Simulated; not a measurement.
# Simulated STM of Ir(100)-c(2x2)-Pb surface alloy, part 3 of 3

Aim: Tersoff-Hamann images and vacuum spectra of Ir(100)-c(2x2)-Pb surface alloy.

Plane-wave DFT, PBE, built-in PAW (the session's first sound run).

So far, work function, upper face (eV): step 2 (relaxation) 3.78.

**3. Images and spectra (continued)**

Level of this step: plane-wave DFT, PBE, built-in PAW; Tersoff-Hamann images.

States from 0 to 0.4 eV. Planar mean of the window's density against height over the top atom:

| height over the top atom (Å) | planar mean of the window's density (e/Å³) |
| --- | --- |
| 1.50 | 0.00304 |
| 1.75 | 0.00193 |
| 2.00 | 0.00119 |
| 2.25 | 7.2e-4 |
| 2.50 | 4.3e-4 |
| 2.75 | 2.6e-4 |
| 3.00 | 1.5e-4 |
| 3.25 | 9.1e-5 |
| 3.50 | 5.4e-5 |
| 3.75 | 3.2e-5 |
| 4.00 | 1.9e-5 |
| 4.25 | 1.1e-5 |
| 4.50 | 6.4e-6 |
| 4.75 | 3.8e-6 |
| 5.00 | 2.2e-6 |
| 5.25 | 1.3e-6 |
| 5.50 | 7.6e-7 |
| 5.75 | 4.5e-7 |
| 6.00 | 2.6e-7 |
| 6.25 | 1.5e-7 |
| 6.50 | 9.0e-8 |
| 6.75 | 5.3e-8 |

Projected DOS per atom over height of the atomic layer and energy from the Fermi level. Layers: Ir2 Ir2 Ir2 Ir Pb from below.

Ten even steps from '0' (0.11 states/eV) to '9' (2.46 states/eV), each cell a mean:
```
00001
00002
00003
00102
00001
11102
22212
66532
44321
44441
64340
73561
73591
53381
73361
72351
44341
66561
54682
34782
43651
33310
```
Columns: height of the atomic layer (Å) from 8.5 to 15.1 (not evenly spaced); rows upwards: energy from the Fermi level (eV) from -4.97 to 3.92.

Band density in the ca plane at fractional y = 0.500, with atoms of Ir and Pb within 0.2 Å of it.

Ten steps, logarithmic in the rise over the least value, from '0' (-0.65 × 1e-3 Å⁻³) to '9' (9.80 × 1e-3 Å⁻³), each cell a mean:
```
45788988644446898876555544444444444444444444
45567876544445677765555555554444444444444444
44445654456654556654445666655444444444444444
44444444567765455554445566765444444444444444
44444444458755555554444056765544444444444444
44444444568765555554445456765544444444444444
44444554566665455554445667765444444444444444
44556765445554566655555566654444444444444444
45677987544445788765555555444444444444444444
45799999754446898876555544444444444444444444
```
Columns run along c (16.0 Å, from fractional 0.29 to 0.98 of the cell), rows up along a (3.8 Å). Atoms in or near the plane, at fractional coordinates: Ir at (0.37, 0.00), Ir at (0.45, 0.50), Ir at (0.53, 0.00), Pb at (0.65, 0.50).

Band density in the ca plane at fractional y = 0.500, with atoms of Ir and Pb within 0.2 Å of it.

Ten steps, logarithmic in the rise over the least value, from '0' (0.00 Å⁻³) to '9' (0.19 Å⁻³), each cell a mean:
```
24789998521136898874211111100000000000000000
24578986323324788763212222210000000000000000
13456654456653355542222233321000000000000000
12333333688875223322112333321000000000000000
11222214798896311221102332331100000000000000
11222224788886312221112333331100000000000000
12344543578764234432222333321000000000000000
23467875345533567653222233211000000000000000
24679997422225888864211222110000000000000000
35789999620137998974211111100000000000000000
```
Columns run along c (16.0 Å, from fractional 0.29 to 0.98 of the cell), rows up along a (3.8 Å). Atoms in or near the plane, at fractional coordinates: Ir at (0.37, 0.00), Ir at (0.45, 0.50), Ir at (0.53, 0.00), Pb at (0.65, 0.50).

Band density in the ca plane at fractional y = 0.500, with atoms of Ir and Pb within 0.2 Å of it.

Ten steps, logarithmic in the rise over the least value, from '0' (0.00 Å⁻³) to '9' (0.74 Å⁻³), each cell a mean:
```
24689998621136898874111222110000000000000000
23578986433335788753112222110000000000000000
12456654456643456542112222210000000000000000
12233333577764323321111322211000000000000000
11222224788886311111102331221000000000000000
11222224677875322211102332221000000000000000
12344443467753344432111222211000000000000000
13467875334434677653112222210000000000000000
24688998521235898863111222110000000000000000
24799999630136888874111121110000000000000000
```
Columns run along c (16.0 Å, from fractional 0.29 to 0.98 of the cell), rows up along a (3.8 Å). Atoms in or near the plane, at fractional coordinates: Ir at (0.37, 0.00), Ir at (0.45, 0.50), Ir at (0.53, 0.00), Pb at (0.65, 0.50).

By hand: a state at energy E under a flat barrier decays with κ = 0.512 √(barrier in eV) Å⁻¹. For the window at +0.05 V the mean barrier is 3.77 − (+0.03) = 3.74 eV, so κ = 0.99 Å⁻¹ for states at the zone centre; the fit gives 1.13 Å⁻¹. It is larger, as for states with momentum along the surface, which decay faster.

Over the biases and setpoints the corrugation runs from 0.083 to 1.7 Å.

**4. A changed input**

A run with a changed input: it repeats the earlier run that gave the images with kpoints.mp_grid.grid from [16, 16, 1] to [4, 4, 1]; its output block differs too.

Contents of input.yaml:

```yaml
crystal:
  lattice:
    - [3.84, 0.0, 0.0]
    - [0.0, 3.84, 0.0]
    - [0.0, 0.0, 23.14]
  atoms:
    - { symbol: Ir, position: [0.0, 0.5, 0.3673292999] }
    - { symbol: Ir, position: [0.5, 0.0, 0.3673292999] }
    - { symbol: Ir, position: [0.0, 0.0, 0.4503025065] }
    - { symbol: Ir, position: [0.5, 0.5, 0.4503025065] }
    - { symbol: Ir, position: [0.0, 0.5, 0.5328547762] }
    - { symbol: Ir, position: [0.5, 0.0, 0.5328547762] }
    - { symbol: Ir, position: [0.0, 0.0, 0.6144207725] }
    - { symbol: Pb, position: [0.5, 0.5, 0.6515143551] }
kpoints:
  mp_grid: { grid: [4, 4, 1] }
hamiltonian:
  xc: pbe
scf:
  occupations: { method: fermi_dirac, width: 0.05 }
  convergence: { dr2_threshold: 1.0e-09 }
  n_extra_bands: 18
efield:
  axis: 3
  dipole_correction: true
  ramp_position: 0.97
  ramp_width: 0.06
output:
  band_densities: [{ e_range: [-0.4, 0] }, { e_range: [0, 0.4] }]
  write_potential: true
  write_density: true
  volumetric_format: npy
```

Command:

```sh
$ dft run input.yaml --threads 2 --pin off --max-ram 3072MiB --backend cpu --events-out ev --progress --plain --runs-dir out
```

Numbers of over 12 decimals in the logs are rounded to 6 here.

Log:

```text
[...]
Crystal: 8 atoms, lattice volume = 341.213 Å³
Basis set: ecut = 420 eV, 6717 PW (Γ)
Bands: 85, of which v1, the nominal top of the filled ones, is band 67 counted from 1 (66 counted from 0)
Symmetry: 8 space group operations
[...]
k-points: 6 of 16
[...]
SCF iter   1: F=—  HF=-95449.549838 eV  |F-HF|=—  |Δ(HF+E_count)|=         —  Δρ=1.12e-2  dr2=3.17e0  ethr=1.77e-3  p=0.136 e·Å  D=7.21e-2 V/Å  ΔV_dip=-1.67 eV  dr2_dipole=4.72e-1  V_vac-E_F(+/−)=3.58/5.25 eV  ⟨swp⟩=8.0  Hψ=2348  notcnv=0  defer=11
[...]
SCF iter  12: F=-95449.425708 eV  HF=-95449.425708 eV  |F-HF|=3.20e-10  |Δ(HF+E_count)|=   2.27e-9  Δρ=2.35e-7  dr2=5.32e-10  ethr=1.00e-12  p=0.142 e·Å  D=7.55e-2 V/Å  ΔV_dip=-1.75 eV  dr2_dipole=4.35e-12  V_vac-E_F(+/−)=3.74/5.49 eV  ⟨swp⟩=13.8  Hψ=2085  notcnv=0
SCF 1 converged in 12 iterations: F = -95449.425708 eV  dr2 = 5.32e-10
[...]
SCF converged after 12 iterations
Free energy (F): -95449.425708 eV
[...]
Internal energy: -95449.339944 eV  (E = F + TS)
E sigma→0 (E₀):  -95449.382826 eV
Entropy (-TS):   -0.085764 eV (-10.721 meV/atom)
Fermi energy:    5.473498 eV
Dipole field:    D = 0.075536 V/Å  (p = 0.142436 e·Å, saw-weighted, corrected)
Work function:   Φ+ = 3.7442 eV   Φ− = 5.4921 eV
[...]
--- Band table (eV; the first three rows and the last of 6) ---
  k-point 0: bands = [... 63 lower, 5.5207, 5.7451, 6.1424, 6.3857, 6.3857, 6.4199, 6.4235, 6.8808, ... 14 higher]
  k-point 1: bands = [... 63 lower, 5.0119, 5.3379, 5.4461, 5.5060, 5.6952, 5.7469, 5.8412, 6.3099, ... 14 higher]
  k-point 2: bands = [... 63 lower, 4.2357, 4.3540, 4.3601, 4.8355, 5.0369, 5.3050, 5.6061, 6.0728, ... 14 higher]
  k-point 5: bands = [... 63 lower, 4.8137, 5.3630, 5.3859, 5.7775, 5.7775, 6.0210, 6.0808, 6.3651, ... 14 higher]
--- Band densities, each state counted as filled ---
  window                                       electrons  max residual (eV)  cut levels
  e_range: [-0.4, 0]                            2.750000             4.0e-6           0
  e_range: [0, 0.4]                             4.250000             1.1e-5           0
```

Run time: 21 s. Hardware: 2 threads of Arm Neoverse N1, shared host; peak memory 0.65 GiB.

| quantity | this run | earlier run | difference |
| --- | --- | --- | --- |
| work function, upper face (eV) | 3.744 | 3.770 | -0.026 |
| work function, lower face (eV) | 5.492 | 5.459 | 0.033 |
| dipole along the normal (e·Å) | 0.1424 | 0.1377 | 0.0048 |
| decay constant at -0.4 V (Å⁻¹) | 1.064 | 1.142 | -0.078 |
| corrugation at -0.4 V, setpoint from 2.5 Å (Å) | 0.8900 | 0.5613 | 0.33 |
| decay constant at +0.4 V (Å⁻¹) | 1.076 | 1.060 | 0.016 |
| corrugation at +0.4 V, setpoint from 2.5 Å (Å) | 0.7487 | 0.8192 | -0.071 |

What moves beyond 0.01 in its unit (for the dipole 0.5 % and 5e-5 e·Å, for corrugations under 0.1 Å a tenth of their size): corrugation at -0.4 V, setpoint from 2.5 Å (+0.329 Å), decay constant at -0.4 V (-0.0785 Å⁻¹), corrugation at +0.4 V, setpoint from 2.5 Å (-0.0705 Å), dipole along the normal (+0.00478 e·Å) and work function, lower face (+0.033 eV), among others.

The change shows in the results, which are not taken further.

**5. A changed input**

An input spoilt on purpose, to show how the run answers: it repeats the earlier run that gave the images with scf.mixing to algorithm: anderson, beta: 0.001, ndim: 1, and scf.max_iter set to 50; its output block differs too.

input.yaml: that of step 4 with these lines changed.

```diff
@@ -15,3 +15,3 @@
 kpoints:
-  mp_grid: { grid: [4, 4, 1] }
+  mp_grid: { grid: [16, 16, 1] }
 hamiltonian:
@@ -22,2 +22,4 @@
   n_extra_bands: 18
+  mixing: { algorithm: anderson, beta: 0.001, ndim: 1 }
+  max_iter: 50
 efield:
```

Log:

```text
scf.n_extra_bands = 18 over 67 filled bands (N_el = 133.0): the run solves 85 bands
Engine: dft, aarch64-unknown-linux-gnu
Pseudopotentials: kind: paw
Pseudopotential: Ir, paw, valence charge 17, recommended cutoff 420 eV (normal), Ir.paw
Pseudopotential: Pb, paw, valence charge 14, recommended cutoff 420 eV (normal), Pb.paw
Functional definition: PBE
  parameter kappa = 0.804
  parameter beta = 0.066725
  exchange = pbe_x(kappa = kappa, mu = beta*pi^2/3)
  correlation = pbe_c(beta = beta)
Crystal: 8 atoms, lattice volume = 341.213 Å³
Basis set: ecut = 420 eV, 6717 PW (Γ)
Bands: 85, of which v1, the nominal top of the filled ones, is band 67 counted from 1 (66 counted from 0)
Symmetry: 8 space group operations
Space group: P4mm (ITA 99), of the structure as read, at distance tolerance 7.0e-5 Å
k-points: 45 of 256
Non-local potential: Ir, projectors of the file, l = 0: 3, l = 1: 2, l = 2: 2, l = 3: 1
Non-local potential: Pb, projectors of the file, l = 0: 2, l = 1: 2, l = 2: 2, l = 3: 2
PAW form: soft (Blöchl's): semilocal exchange-correlation on the pseudo side does not see the compensation charge
PAW one-centre angular grid: Ir, 590 points (default); XC on 64 Gauss nodes
PAW one-centre angular grid: Pb, 590 points (default); XC on 64 Gauss nodes
Initial density: superposition of atomic densities (neutral atoms: chi_scale 0, normalization atom), corrected by the library's trained network
Initial wavefunctions: pseudopotential atomic-orbital guess
Functional: x = pbe(κ = 0.804, μ = 0.219515), c = pbe(β = 0.066725)
SCF iter   1: F=—  HF=-95449.546999 eV  |F-HF|=—  |Δ(HF+E_count)|=         —  Δρ=9.82e-3  dr2=2.19e0  ethr=1.77e-3  p=0.136 e·Å  D=7.21e-2 V/Å  ΔV_dip=-1.67 eV  dr2_dipole=2.46e-1  V_vac-E_F(+/−)=3.60/5.27 eV  ⟨swp⟩=8.0  Hψ=17287  notcnv=0  defer=90
efield: sawtooth ramp at fractional position 0.9700 (set: `efield.ramp_position`, or a place that a band, a saddle search or an elastic batch's reference lends), width 0.0600; the density the first Hamiltonian is built on has a dipole p = 0.136 e·Å; the dipole correction subtracts the counter field D = 7.21e-2 V/Å, which shifts the + side's vacuum level by -1.67 eV against the − side's; the planar-averaged density in the ramp window peaks in size at 3.1e-5 e/Å³
preconditioner: auto → LDOS  [metal: Δε(μ)=0.008 eV  Ē_g=8.814 eV  σ=0.050 eV  W_gap=0.04  n_scr=80 (ndim 1)  ℏωp=17.6 eV  f_vac=0.569  D(μ)=8.05/eV (n_scr^D=50)  β=0.001 kept]
SCF iter   2: F=—  HF=-95449.547842 eV  |F-HF|=—  |Δ(HF+E_count)|=   8.42e-4  Δρ=9.83e-3  dr2=2.19e0  ethr=1.65e-3  p=0.136 e·Å  D=7.21e-2 V/Å  ΔV_dip=-1.67 eV  dr2_dipole=2.55e-1  V_vac-E_F(+/−)=3.60/5.27 eV  ⟨swp⟩=1.0  Hψ=4410  notcnv=0  defer=93
[...]
SCF iter   7: F=—  HF=-95449.547141 eV  |F-HF|=—  |Δ(HF+E_count)|=   6.15e-5  Δρ=9.78e-3  dr2=2.17e0  ethr=1.64e-3  p=0.136 e·Å  D=7.21e-2 V/Å  ΔV_dip=-1.67 eV  dr2_dipole=2.52e-1  V_vac-E_F(+/−)=3.60/5.27 eV  ⟨swp⟩=1.1  Hψ=3564  notcnv=0  defer=93
SCF iter   8: F=—  HF=-95449.547373 eV  |F-HF|=—  |Δ(HF+E_count)|=   2.32e-4  Δρ=9.77e-3  dr2=2.17e0  ethr=1.63e-3  p=0.136 e·Å  D=7.21e-2 V/Å  ΔV_dip=-1.67 eV  dr2_dipole=2.52e-1  V_vac-E_F(+/−)=3.60/5.27 eV  ⟨swp⟩=1.1  Hψ=3552  notcnv=0  defer=94
SCF iter   9: F=—  HF=-95449.547683 eV  |F-HF|=—  |Δ(HF+E_count)|=   3.10e-4  Δρ=9.76e-3  dr2=2.16e0  ethr=1.63e-3  p=0.136 e·Å  D=7.21e-2 V/Å  ΔV_dip=-1.67 eV  dr2_dipole=2.51e-1  V_vac-E_F(+/−)=3.60/5.27 eV  ⟨swp⟩=1.1  Hψ=3562  notcnv=0  defer=94
[...]
SCF iter  44: F=—  HF=-95449.540717 eV  |F-HF|=—  |Δ(HF+E_count)|=   1.26e-4  Δρ=9.42e-3  dr2=2.02e0  ethr=1.52e-3  p=0.136 e·Å  D=7.21e-2 V/Å  ΔV_dip=-1.67 eV  dr2_dipole=2.37e-1  V_vac-E_F(+/−)=3.61/5.28 eV  ⟨swp⟩=1.1  Hψ=3559  notcnv=0  defer=98
SCF iter  45: F=—  HF=-95449.540589 eV  |F-HF|=—  |Δ(HF+E_count)|=   1.27e-4  Δρ=9.41e-3  dr2=2.02e0  ethr=1.52e-3  p=0.136 e·Å  D=7.21e-2 V/Å  ΔV_dip=-1.67 eV  dr2_dipole=2.37e-1  V_vac-E_F(+/−)=3.61/5.28 eV  ⟨swp⟩=1.2  Hψ=3630  notcnv=0  defer=98
SCF iter  46: F=—  HF=-95449.540377 eV  |F-HF|=—  |Δ(HF+E_count)|=   2.12e-4  Δρ=9.40e-3  dr2=2.01e0  ethr=1.52e-3  p=0.136 e·Å  D=7.21e-2 V/Å  ΔV_dip=-1.67 eV  dr2_dipole=2.37e-1  V_vac-E_F(+/−)=3.61/5.28 eV  ⟨swp⟩=1.3  Hψ=3628  notcnv=0  defer=98
SCF iter  47: F=—  HF=-95449.540253 eV  |F-HF|=—  |Δ(HF+E_count)|=   1.25e-4  Δρ=9.39e-3  dr2=2.01e0  ethr=1.51e-3  p=0.136 e·Å  D=7.21e-2 V/Å  ΔV_dip=-1.67 eV  dr2_dipole=2.36e-1  V_vac-E_F(+/−)=3.61/5.28 eV  ⟨swp⟩=1.2  Hψ=3550  notcnv=0  defer=98
SCF iter  48: F=—  HF=-95449.538434 eV  |F-HF|=—  |Δ(HF+E_count)|=   1.82e-3  Δρ=9.38e-3  dr2=2.00e0  ethr=1.51e-3  p=0.136 e·Å  D=7.21e-2 V/Å  ΔV_dip=-1.67 eV  dr2_dipole=2.36e-1  V_vac-E_F(+/−)=3.61/5.28 eV  ⟨swp⟩=11.5  Hψ=17656  notcnv=0
SCF iter  49: F=—  HF=-95449.538285 eV  |F-HF|=—  |Δ(HF+E_count)|=   1.48e-4  Δρ=9.37e-3  dr2=2.00e0  ethr=1.51e-3  p=0.136 e·Å  D=7.21e-2 V/Å  ΔV_dip=-1.67 eV  dr2_dipole=2.36e-1  V_vac-E_F(+/−)=3.61/5.28 eV  ⟨swp⟩=2.0  Hψ=8499  notcnv=0
SCF iter  50: F=—  HF=-95449.538136 eV  |F-HF|=—  |Δ(HF+E_count)|=   1.49e-4  Δρ=9.36e-3  dr2=2.00e0  ethr=1.50e-3  p=0.136 e·Å  D=7.21e-2 V/Å  ΔV_dip=-1.67 eV  dr2_dipole=2.35e-1  V_vac-E_F(+/−)=3.61/5.28 eV  ⟨swp⟩=2.0  Hψ=8640  notcnv=0
WARN: efield: at this solve's end the planar-averaged density reaches 2.66e-5 e/Å³ inside the ramp window [0.9268, 0.0732] (bound 1e-5 e/Å³); the window's nearer edge stands 6.37 Å from this solve's nearest atom along the axis. Its work functions, free energy, forces, stress, dipole, levels and responses can be off, and this figure does not tell by how much. A short vacuum, a low `basis.ecutwfc` or `basis.ecutrho_ratio` and negative occupations (`scf.occupations.method`) can put density there. See the manual's quickstart, § The vacuum guard
Error: did not converge after 50 iterations: dr2 = 2.00e0 (threshold 1.00e-9), under the density mixer `anderson`; raise `scf.max_iter`, which need not help a stalled SCF, or adjust the mixing (`scf.mixing`) or, under a smearing, its width (`scf.occupations.width`, in either direction: another width is another result); this SCF holds its density and magnetisation to the symmetry operations that it keeps, and cannot e [...]
```

Elapsed: 4.8 min, on 2 threads; peak memory 1.1 GiB.

Residual by cycle:

cycle, log10 residual and a bar from the least value:
```
        1        0.3 ##############################
        5        0.3 #############################
       10        0.3 ##########################
       14        0.3 #######################
       19        0.3 ####################
       23        0.3 #################
       28        0.3 ##############
       32        0.3 ############
       37        0.3 ########
       41        0.3 ######
       46        0.3 ###
       50        0.3
```

No converged result was reached; the numbers in the log don't describe the system.

After 50 cycles the residual stands at 2.0, against 2.1 at cycle 26 and a least value of 2.0. The cap of 50 cycles in the input ended the loop.

The program's message: “Error: did not converge after 50 iterations: dr2 = 2.00e0 (threshold 1.00e-9), under the density mixer `anderson`; raise `scf.max_iter`, which need not help a stalled SCF, or adjust the mixing (`scf.m …”

The fault put into the input: mixing far too weak.

**6. Outcome**

```yaml
work_function: 3.77 eV
filled_states_sample_bias_minus_0p05_v_setpoint_the_mean_density_at_4_a: corrugation 1.7 Å, highest over Pb
filled_states_sample_bias_minus_0p4_v_setpoint_the_mean_density_at_2p5_a: corrugation 0.56 Å, highest over Pb
filled_states_sample_bias_minus_0p4_v_setpoint_the_mean_density_at_4_a: corrugation 0.20 Å, highest over Pb
filled_states_sample_bias_minus_1p2_v_setpoint_the_mean_density_at_2p5_a: corrugation 0.21 Å, highest over Pb
filled_states_sample_bias_minus_1p2_v_setpoint_the_mean_density_at_4_a: corrugation 0.083 Å, highest over Ir
empty_states_sample_bias_plus_0p05_v_setpoint_the_mean_density_at_2p5_a: corrugation 0.88 Å, highest over Pb
empty_states_sample_bias_plus_0p05_v_setpoint_the_mean_density_at_4_a: corrugation 0.42 Å, highest over Pb
empty_states_sample_bias_plus_0p4_v_setpoint_the_mean_density_at_2p5_a: corrugation 0.82 Å, highest over Pb
empty_states_sample_bias_plus_0p4_v_setpoint_the_mean_density_at_4_a: corrugation 0.36 Å, highest over Pb
empty_states_sample_bias_plus_1p2_v_setpoint_the_mean_density_at_2p5_a: corrugation 0.61 Å, highest over Pb
empty_states_sample_bias_plus_1p2_v_setpoint_the_mean_density_at_4_a: corrugation 0.33 Å, highest over Pb
```

In words: The bright spots lie over Pb or, by bias and height, over Ir in the filled states and over Pb in the empty states, with corrugations from 0.083 to 1.7 Å. Between 3 and 5 Å the density falls as exp(−2κz) with κ from 1.01 to 1.37 Å⁻¹, so the current drops by a factor of 7.5 to 16 per ångström. Windows of 0.1 eV or less hold few states of the mesh, so their images are sensitive to sampling. The Tersoff-Hamann model takes an s-wave tip and leaves out forces between tip and sample. Images nearer than 3 Å are at the edge of what it can describe. The in-plane cell was held at the value typed in, not relaxed. Spin-orbit coupling is left out, which matters for the bands of elements this heavy.

[Logs are printed without paths, hosts, clocks, repeated set-up lines and the standing remarks that a program may print on its own settings, such as how far it seeks lower states.]

[Hosts, paths, dates, database ids (printed as entryN), source tags and the programs' standing remarks are cut or masked in the printed files.]
